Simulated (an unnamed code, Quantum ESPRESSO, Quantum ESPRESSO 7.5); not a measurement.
**Gate doping of puckered SnSe, 1 layer**

Aim: where the induced charge goes and how the bands change when puckered SnSe, 1 layer is doped by a gate.

Method: plane-wave DFT, PBE, GBRV ultrasoft pseudopotentials (geometry by the unnamed code with PAW datasets; geometry under PBE), in Quantum ESPRESSO 7.5.

### 1. The starting structure

The cell holds 4 atoms: 2 Sn and 2 Se. Cell: a = 4.400 Å, b = 4.290 Å, c = 24.794 Å, α = 90.0°, β = 90.0°, γ = 90.0°. It derives from SnSe. Vacuum lies along c.

Structure file:

```cif
data_structure
_symmetry_space_group_name_H-M 'P 1'
_symmetry_Int_Tables_number 1
_cell_length_a 4.4000
_cell_length_b 4.2900
_cell_length_c 24.7936
_cell_angle_alpha 90.000
_cell_angle_beta 90.000
_cell_angle_gamma 90.000
_cell_volume 468.00
loop_
_atom_site_label
_atom_site_type_symbol
_atom_site_fract_x
_atom_site_fract_y
_atom_site_fract_z
_atom_site_occupancy
Sn1 Sn 0.06000 0.00000 0.44366 1
Se2 Se 0.44000 0.50000 0.44770 1
Se3 Se 0.94000 0.00000 0.55230 1
Sn4 Sn 0.56000 0.50000 0.55634 1
```

### 2. Relaxation with the unnamed code

A relaxation in the unnamed code fixes the structure of this slab for the runs on it.

Contents of input.yaml:

```yaml
crystal:
  lattice:
    - [4.4, 0.0, 0.0]
    - [0.0, 4.29, 0.0]
    - [0.0, 0.0, 24.7936]
  atoms:
    - { symbol: Sn, position: [0.06, 0.0, 0.4436628807] }
    - { symbol: Se, position: [0.44, 0.5, 0.4476961797] }
    - { symbol: Se, position: [0.94, 0.0, 0.5523038203] }
    - { symbol: Sn, position: [0.56, 0.5, 0.5563371193] }
kpoints:
  mp_grid: { grid: [8, 8, 1] }
hamiltonian:
  xc: pbe
scf:
  occupations: { method: fermi_dirac, width: 0.05 }
  convergence: { dr2_threshold: 1.0e-08 }
efield:
  axis: 3
  dipole_correction: true
  ramp_position: 0.97
  ramp_width: 0.04
relax:
  f_tol: 0.01
  cell: { fix: [c, alpha, beta] }
output:
  write_potential: true
  write_density: true
  volumetric_format: npy
```

Run with:

```bash
dft run input.yaml --threads 4 --pin off --max-ram 8192MiB --backend cpu --events-out ev --progress --plain --runs-dir out
```

Numbers of over 12 decimals in the logs are rounded to 6 here.

Output:

```text
Warning: relax.cell: scf.convergence.dr2_threshold = 1e-8 eV is looser than the 4e-10 eV advised for a relaxation that steers and ends on the stress (1e-10 eV for each atom of the cell: 4). What an SCF threshold leaves in a stress goes as its square root, and in the free energy as the threshold itself, and one threshold admits the most on a small cell: [figures from the program's tests cut] Set scf.convergence.dr2_threshold to 4e-10 eV or tighter. The threshold is an SCF's pass mark: one that does not reach it within its budget of iterations ends unconverged, or closes short of it on a stop that the run arms, and scf.convergence.dr2_threshold's page says what that costs each kind of run
Engine: dft, aarch64-unknown-linux-gnu
Pseudopotentials: kind: paw
Pseudopotential: Sn, paw, valence charge 14, recommended cutoff 420 eV (normal), Sn.paw
Pseudopotential: Se, paw, valence charge 16, recommended cutoff 420 eV (normal), Se.paw
Functional definition: PBE
  parameter kappa = 0.804
  parameter beta = 0.066725
  exchange = pbe_x(kappa = kappa, mu = beta*pi^2/3)
  correlation = pbe_c(beta = beta)
Crystal: 4 atoms, lattice volume = 468.004 Å³
Basis set: ecut = 420 eV, 9167 PW (Γ), exchange–correlation on 60×60×360 points (8 copies of the dense FFT grid, shifted against one another)
Bands: 36, of which v1, the nominal top of the filled ones, is band 30 counted from 1 (29 counted from 0)
Symmetry: 2 space group operations
k-points: 25 of 64 (time reversal used)
Non-local potential: Sn, projectors of the file, l = 0: 2, l = 1: 2, l = 2: 2, l = 3: 2
Non-local potential: Se, projectors of the file, l = 0: 2, l = 1: 2, l = 2: 3, l = 3: 1
PAW form: soft (Blöchl's): semilocal exchange-correlation on the pseudo side does not see the compensation charge
PAW one-centre angular grid: Sn, 590 points (default); XC on 64 Gauss nodes
PAW one-centre angular grid: Se, 590 points (default); XC on 64 Gauss nodes
Initial density: superposition of atomic densities (neutral atoms: chi_scale 0, normalization atom), corrected by the library's trained network
Initial wavefunctions: pseudopotential atomic-orbital guess
Functional: x = pbe(κ = 0.804, μ = 0.219515), c = pbe(β = 0.066725)
SCF iter   1: F=—  HF=-22987.985262 eV  |F-HF|=—  |Δ(HF+E_count)|=         —  Δρ=8.96e-4  dr2=6.30e-3  ethr=1.77e-3  p=-0.000 e·Å  D=-1.48e-6 V/Å  ΔV_dip=0.00 eV  dr2_dipole=1.59e-10  V_vac-E_F(+/−)=4.10/4.10 eV  ⟨swp⟩=8.0  Hψ=4141  notcnv=0
efield: sawtooth ramp at fractional position 0.9700 (set: `efield.ramp_position`, or a place that a band, a saddle search or an elastic batch's reference lends), width 0.0400; the density the first Hamiltonian is built on has a dipole p = -0.000 e·Å; the dipole correction subtracts the counter field D = -1.48e-6 V/Å, which shifts the + side's vacuum level by +0.00 eV against the − side's; the planar-averaged density in the ramp window peaks in size at 2.4e-6 e/Å³
preconditioner: auto → Resta (q_TF=auto, 1.937 Å⁻¹)  ε∞=1.8  [insulator: Δε(μ)=1.280 eV  Ē_g=8.505 eV  σ=0.050 eV  W_gap=1.00  n_scr=58 (ndim 8)  ℏωp=7.7 eV  f_vac=0.723  D(μ)=0.00/eV (n_scr^D=0)  ε∞_Penn≈1.8  vacuum switching on, ρ_ref=5.2e-3 e/Å³]
SCF iter   2: F=—  HF=-22987.984987 eV  |F-HF|=—  |Δ(HF+E_count)|=   2.75e-4  Δρ=4.49e-4  dr2=1.47e-3  ethr=1.05e-5  p=0.000 e·Å  D=1.40e-6 V/Å  ΔV_dip=-0.00 eV  dr2_dipole=2.63e-9  V_vac-E_F(+/−)=4.06/4.06 eV  ⟨swp⟩=2.2  Hψ=1650  notcnv=0  defer=15
SCF iter   3: F=—  HF=-22987.985119 eV  |F-HF|=—  |Δ(HF+E_count)|=   1.32e-4  Δρ=1.99e-4  dr2=2.50e-4  ethr=2.44e-6  p=-0.000 e·Å  D=-1.23e-5 V/Å  ΔV_dip=0.00 eV  dr2_dipole=1.09e-8  V_vac-E_F(+/−)=4.02/4.02 eV  ⟨swp⟩=2.0  Hψ=1331  notcnv=0  defer=15
SCF iter   4: F=—  HF=-22987.985307 eV  |F-HF|=—  |Δ(HF+E_count)|=   1.88e-4  Δρ=6.25e-5  dr2=2.95e-5  ethr=4.16e-7  p=0.000 e·Å  D=3.08e-5 V/Å  ΔV_dip=-0.00 eV  dr2_dipole=1.11e-7  V_vac-E_F(+/−)=4.00/4.00 eV  ⟨swp⟩=2.0  Hψ=1399  notcnv=0  defer=15
SCF iter   5: F=—  HF=-22987.985284 eV  |F-HF|=—  |Δ(HF+E_count)|=   2.30e-5  Δρ=2.62e-5  dr2=6.74e-6  ethr=4.92e-8  p=-0.000 e·Å  D=-6.20e-5 V/Å  ΔV_dip=0.00 eV  dr2_dipole=4.04e-7  V_vac-E_F(+/−)=4.00/4.00 eV  ⟨swp⟩=2.0  Hψ=1370  notcnv=0  defer=15
SCF iter   6: F=—  HF=-22987.985267 eV  |F-HF|=—  |Δ(HF+E_count)|=   1.67e-5  Δρ=1.57e-5  dr2=1.21e-5  ethr=1.12e-8  p=0.000 e·Å  D=1.64e-4 V/Å  ΔV_dip=-0.00 eV  dr2_dipole=2.93e-6  V_vac-E_F(+/−)=3.99/4.00 eV  ⟨swp⟩=2.2  Hψ=1286  notcnv=0  defer=16
SCF iter   7: F=—  HF=-22987.985266 eV  |F-HF|=—  |Δ(HF+E_count)|=   1.49e-6  Δρ=4.54e-6  dr2=1.15e-7  ethr=1.12e-8  p=-0.000 e·Å  D=-9.25e-6 V/Å  ΔV_dip=0.00 eV  dr2_dipole=7.00e-9  V_vac-E_F(+/−)=4.00/4.00 eV  ⟨swp⟩=2.0  Hψ=1001  notcnv=0  defer=16
SCF iter   8: F=-22987.985266 eV  HF=-22987.985266 eV  |F-HF|=9.68e-9  |Δ(HF+E_count)|=   2.12e-7  Δρ=1.01e-6  dr2=4.33e-9  ethr=1.67e-11  p=-0.000 e·Å  D=-1.73e-6 V/Å  ΔV_dip=0.00 eV  dr2_dipole=4.26e-11  V_vac-E_F(+/−)=4.00/4.00 eV  ⟨swp⟩=7.0  Hψ=5576  notcnv=0
SCF 1 converged in 8 iterations: F = -22987.985266 eV  dr2 = 4.33e-9
  greatest PAW one-centre occupation: 1.000 electrons in one spin orbital (limit 2), on the Se atom at site 2 (counted from 0), in its partial waves of l = 2
relax step   1: F+E_penalty+E_count = -22987.98526605 eV  Δ(F+E_penalty+E_count) = +0.000e0 eV  max|allowed force component| = 7.469e-1 eV/Å  Δτ_max = 0.0000 Å  P = +0.677 GPa  Ω = 468.004 Å³  fix = [c, alpha, beta]  reactions: c +0.190 GPa; beta -0.000 GPa/rad  (8 SCF iters, accepted)
Crystal: 4 atoms, lattice volume = 471.859 Å³
Basis set: ecut = 420 eV, 9263 PW (Γ), exchange–correlation on 60×60×360 points (8 copies of the dense FFT grid, shifted against one another)
Initial density: handed on by an earlier stage of this run
Initial wavefunctions: those handed on with the density
iter 1 solved again at ethr=2.29e-4 eV; its pass at ethr=3.10e-3 eV (dr2=1.38e-1 eV) is discarded
SCF iter   1: F=—  HF=-22988.141260 eV  |F-HF|=—  |Δ(HF+E_count)|=         —  Δρ=4.05e-3  dr2=1.39e-1  ethr=2.29e-4  p=-0.000 e·Å  D=-1.47e-6 V/Å  ΔV_dip=0.00 eV  dr2_dipole=1.39e-10  V_vac-E_F(+/−)=3.93/3.93 eV  ⟨swp⟩=1.2  Hψ=4820  notcnv=0
[...]
relax step   4: F+E_penalty+E_count = -22988.15768820 eV  Δ(F+E_penalty+E_count) = -1.116e-3 eV  max|allowed force component| = 1.363e-2 eV/Å  Δτ_max = 0.0153 Å  P = -0.006 GPa  Ω = 470.937 Å³  energy of the carried Pulay correction = -1.172e-4 eV  fix = [c, alpha, beta]  reactions: c +0.021 GPa; beta -0.000 GPa/rad  (7 SCF iters, accepted)
[...]
relax step   5: F+E_penalty+E_count = -22988.15790489 eV  Δ(F+E_penalty+E_count) = -2.167e-4 eV  max|allowed force component| = 1.080e-2 eV/Å  Δτ_max = 0.0033 Å  P = +0.007 GPa  Ω = 469.753 Å³  energy of the carried Pulay correction = -6.998e-5 eV  fix = [c, alpha, beta]  reactions: c +0.015 GPa; beta -0.000 GPa/rad  (7 SCF iters, accepted)
[...]
relax step   6: F+E_penalty+E_count = -22988.15804249 eV  Δ(F+E_penalty+E_count) = -1.376e-4 eV  max|allowed force component| = 2.316e-3 eV/Å  Δτ_max = 0.0045 Å  P = +0.008 GPa  Ω = 469.243 Å³  energy of the carried Pulay correction = -4.959e-5 eV  fix = [c, alpha, beta]  reactions: c +0.002 GPa; beta +0.000 GPa/rad  (6 SCF iters, accepted)
Initial wavefunctions: pseudopotential atomic-orbital guess (no wavefunctions were taken with the density)
iter 1 solved again at ethr=7.45e-7 eV; its pass at ethr=3.10e-3 eV (dr2=4.47e-4 eV) is discarded
SCF iter   1: F=—  HF=-22988.155256 eV  |F-HF|=—  |Δ(HF+E_count)|=         —  Δρ=7.15e-5  dr2=5.09e-7  ethr=7.45e-7  p=-0.000 e·Å  D=-2.93e-6 V/Å  ΔV_dip=0.00 eV  dr2_dipole=7.54e-11  V_vac-E_F(+/−)=3.88/3.88 eV  ⟨swp⟩=3.3  Hψ=5971  notcnv=0
efield: sawtooth ramp at fractional position 0.9700 (set: `efield.ramp_position`, or a place that a band, a saddle search or an elastic batch's reference lends), width 0.0400; the density the first Hamiltonian is built on has a dipole p = -0.000 e·Å; the dipole correction subtracts the counter field D = -2.93e-6 V/Å, which shifts the + side's vacuum level by +0.00 eV against the − side's; the planar-averaged density in the ramp window peaks in size at 6.4e-6 e/Å³
eigensolver tolerance schedule: the retry pair's looser diagonalisation over-reported the residual by 876.77 of it (diagonalisation noise at 0.27 of the residual, at the tolerance the schedule requests for it); recorded, not acted on — ethr = c·dr2/N_el stays at c = 1.0e-1
preconditioner: auto → Resta (q_TF=auto, 1.936 Å⁻¹)  ε∞=1.9  [insulator: Δε(μ)=1.129 eV  Ē_g=8.279 eV  σ=0.050 eV  W_gap=1.00  n_scr=54 (ndim 8)  ℏωp=7.7 eV  f_vac=0.725  D(μ)=0.00/eV (n_scr^D=0)  ε∞_Penn≈1.9  vacuum switching on, ρ_ref=5.0e-3 e/Å³]
SCF iter   2: F=—  HF=-22988.157015 eV  |F-HF|=—  |Δ(HF+E_count)|=   1.76e-3  Δρ=3.58e-5  dr2=1.34e-7  ethr=8.48e-10  p=-0.000 e·Å  D=-5.03e-6 V/Å  ΔV_dip=0.00 eV  dr2_dipole=2.10e-10  V_vac-E_F(+/−)=3.88/3.88 eV  ⟨swp⟩=3.0  Hψ=1817  notcnv=0
SCF iter   3: F=—  HF=-22988.158055 eV  |F-HF|=—  |Δ(HF+E_count)|=   1.04e-3  Δρ=3.68e-6  dr2=4.59e-8  ethr=2.24e-10  p=0.000 e·Å  D=3.92e-6 V/Å  ΔV_dip=-0.00 eV  dr2_dipole=7.29e-9  V_vac-E_F(+/−)=3.87/3.87 eV  ⟨swp⟩=3.0  Hψ=1550  notcnv=0
SCF iter   4: F=—  HF=-22988.158088 eV  |F-HF|=—  |Δ(HF+E_count)|=   3.31e-5  Δρ=1.08e-6  dr2=3.51e-8  ethr=7.66e-11  p=-0.000 e·Å  D=-1.19e-5 V/Å  ΔV_dip=0.00 eV  dr2_dipole=8.15e-9  V_vac-E_F(+/−)=3.88/3.87 eV  ⟨swp⟩=3.4  Hψ=1579  notcnv=0
SCF iter   5: F=-22988.158091 eV  HF=-22988.158091 eV  |F-HF|=5.65e-7  |Δ(HF+E_count)|=   2.56e-6  Δρ=4.07e-7  dr2=1.33e-9  ethr=1.67e-11  p=-0.000 e·Å  D=-4.56e-6 V/Å  ΔV_dip=0.00 eV  dr2_dipole=7.35e-11  V_vac-E_F(+/−)=3.88/3.87 eV  ⟨swp⟩=9.3  Hψ=5554  notcnv=0
SCF 7 converged in 5 iterations: F = -22988.158091 eV  dr2 = 1.33e-9
relax step   7: F+E_penalty+E_count = -22988.15809129 eV  Δ(F+E_penalty+E_count) = -4.880e-5 eV  max|allowed force component| = 2.317e-3 eV/Å  Δτ_max = 0.0000 Å  P = +0.008 GPa  Ω = 469.243 Å³  fix = [c, alpha, beta]  reactions: c +0.001 GPa; beta +0.000 GPa/rad  stress off target by 1.92e-2 GPa on what of the cell is left free  SCF on the basis re-selected at this cell (its energy is not comparable with the rows above)  (5 SCF iters)
basis re-selected at this cell: Δ(F+E_penalty+E_count) = -4.880e-5 eV, ΔP = -0.001 GPa vs the last step (what re-selecting the basis moved, of the pressure what is left beyond the Pulay correction that the steps carried, after the strain that the cell walked since its last selection, with what the two solves' SCF thresholds leave and, on support functions, any second-order correction that the steps lacked; it is no m [...]
WARN: The input density's exchange-correlation potential varies sharply where the density is thin. Do not read a vacuum level from v_tot or v_xc, or from such a field of the output density. On a cell that repeats whose density bears no net charge and no dipole along the vacuum's axis use v_es (v_loc + v_h of the components); under efield.dipole_correction with no amplitude use v_es + v_field, which holds any external [...]
SCF converged after 5 iterations
Free energy (F): -22988.158091 eV
Harris-Foulkes:  -22988.158091 eV  (|F-HF|=5.65e-7)
Internal energy: -22988.158090 eV  (E = F + TS)
E sigma→0 (E₀):  -22988.158091 eV
Entropy (-TS):   -0.000001 eV (-0.000 meV/atom)
Fermi energy:    -0.836018 eV
Dipole field:    D = 0.000003 V/Å  (p = 0.000008 e·Å, saw-weighted, corrected)
Work function:   Φ+ = 3.8750 eV   Φ− = 3.8751 eV
Levels:          The Fermi level and band energies are counted from a zero that moves with the ramp; work functions are not
--- Per-component energies (eV) ---
  E_band       = -1553.123180
  E_kinetic    = 605.829754
  E_local      = -52281.047066  (includes V_loc(G=0)·N_el)
  E_nonlocal   = -1257.172968
  E_hartree    = 26014.744204
  E_xc         = -973.943517
  E_vxc        = -387.972757  (∫ρ·V_xc dr)
  E_paw        = -12088.803234  (= ΣΔE_a)
  E_vpaw       = -262.254627  (= ΣTr[D̂ρ^β])
  E_aug_tail   = -0.001194  (compensation charges beyond the density's cutoff)
  E_efield     = 0.000000  (sawtooth field / dipole correction)
  E_vefield    = -0.000044  (∫n·V_field dr)
  E_ewald      = 16992.235930
  E_smearing   = -0.000001  (= −TS)
  E_closure    = -0.000000  (closes the sum)
  Σ components = -22988.158091   (vs F -22988.158091, Δ=0.00e0)
--- Forces (eV/Å), atoms counted from 1 ---
  atom   1  Sn    -0.00231579    -0.00000000    -0.00099737
  atom   2  Se     0.00231704     0.00000000    -0.00048118
  atom   3  Se     0.00231253     0.00000000     0.00038540
  atom   4  Sn    -0.00231545    -0.00000000     0.00109057
  max |Σ_I F_I| component: 2.57e-6 eV/Å
--- Stress (GPa, compression-positive) ---
        0.002704      -0.000000      -0.000002
       -0.000000       0.019243      -0.000000
       -0.000002      -0.000000       0.001388
  P = ⅓ Tr σ = 0.0078 GPa (0.078 kbar)
--- Band table (eV; the first three rows and the last of 25) ---
  k-point 0: bands = [... 26 lower, -4.3427, -3.1801, -3.1683, -1.9462, 0.1777, 1.9003, 2.4139, 2.5561, ... 2 higher]
  k-point 1: bands = [... 26 lower, -4.1537, -3.1699, -2.8242, -1.9977, 0.2282, 1.9325, 2.1291, 2.1869, ... 2 higher]
  k-point 2: bands = [... 26 lower, -3.7669, -3.0176, -2.2029, -2.1729, 0.4313, 0.7315, 1.3321, 1.9072, ... 2 higher]
  k-point 24: bands = [... 26 lower, -4.6404, -4.6404, -3.0738, -3.0738, 1.8918, 1.8919, 3.4509, 3.4509, ... 2 higher]
--- Relaxed structure (6 steps of the walk, 6 accepted, 1 SCFs on fresh bases) ---
  F+E_penalty+E_count = -22988.15809129 eV   max|allowed force component| = 2.317e-3 eV/Å   (the final SCF, on the basis selected at the relaxed cell)
  cell:  # Å, volume = 469.2430 Å³
    - [4.421304, 0.0, 0]
    - [0.0, 4.280631, 0.0]
    - [0, 0.0, 24.7936]
  atoms:
    - { symbol: Sn, position: [0.028901, 0.0, 0.444342] }
    - { symbol: Se, position: [0.471099, 0.5, 0.446252] }
    - { symbol: Se, position: [0.971099, 0.0, 0.553748] }
    - { symbol: Sn, position: [0.528901, 0.5, 0.555658] }
```

Elapsed: 50 s, on 4 threads of Arm Neoverse V2, shared host; peak memory 0.9 GiB; 3.2 min of CPU time.

Step by step:

```tsv
step	energy less that of the first step (eV)	largest force component (eV/Å)	pressure (GPa)	volume (Å³)
1	0.0000	0.7469	0.68	468.00
2	-0.1246	0.4404	-0.40	471.86
3	-0.1713	0.0337	-0.05	471.40
4	-0.1724	0.0136	-0.01	470.94
5	-0.1726	0.0108	0.01	469.75
6	-0.1728	0.0023	0.01	469.24
7*	-0.1728	0.0023	0.01	469.24
```

Relaxation steps marked * repeat the geometry before them on a plane-wave basis chosen anew for their cell, so energy and pressure can jump there.

Forces are held to the 2 operations that the run works with; a distortion that breaks them can't arise in this run.

```tsv
cell as run	before	after	change
a (Å)	4.400	4.421	+0.5 %
b (Å)	4.290	4.281	-0.2 %
```

The atoms that moved most (Å, along periodic axes as changes of fractional coordinates times the final cell, across vacuum about the mean position):

```tsv
atom	dx	dy	dz	length
Se3	0.138	0.000	0.036	0.142
Se2	0.137	0.000	-0.036	0.142
Sn1	-0.137	0.000	0.017	0.139
Sn4	-0.137	0.000	-0.017	0.139
```

The relaxed structure:

```xyz
4
Lattice="4.4213 0.0000 0.0000 0.0000 4.2806 0.0000 0.0000 0.0000 24.7936" Properties=species:S:1:pos:R:3
Sn    0.1278    0.0000   11.0168
Se    2.0829    2.1403   11.0642
Se    4.2935    0.0000   13.7294
Sn    2.3384    2.1403   13.7768
```

This step gave:

| Quantity | Value |
| --- | --- |
| free energy | -22988.1581 eV |
| Fermi energy | -0.8360 eV |
| gap by band count | 1.129 eV |
| symmetry operations | 2 |
| dipole along the normal | 7.71e-6 e·Å |
| vacuum level at the upper face over a Fermi level inside the gap | 3.875 eV |
| vacuum level at the lower face over a Fermi level inside the gap | 3.875 eV |

(Part 1 of 7 ends here.)

[Logs are printed without paths, hosts, clocks, repeated set-up lines and the standing remarks that a program may print on its own settings, such as how far it seeks lower states.]

[Hosts, paths, dates, database ids (printed as entryN), source tags and the programs' standing remarks are cut or masked in the printed files.]

[Maps of the electrostatic potential energy from the unnamed code leave out the sawtooth potential of an applied field or a dipole correction, so their vacuum need not be flat; planar profiles and work functions include it.]
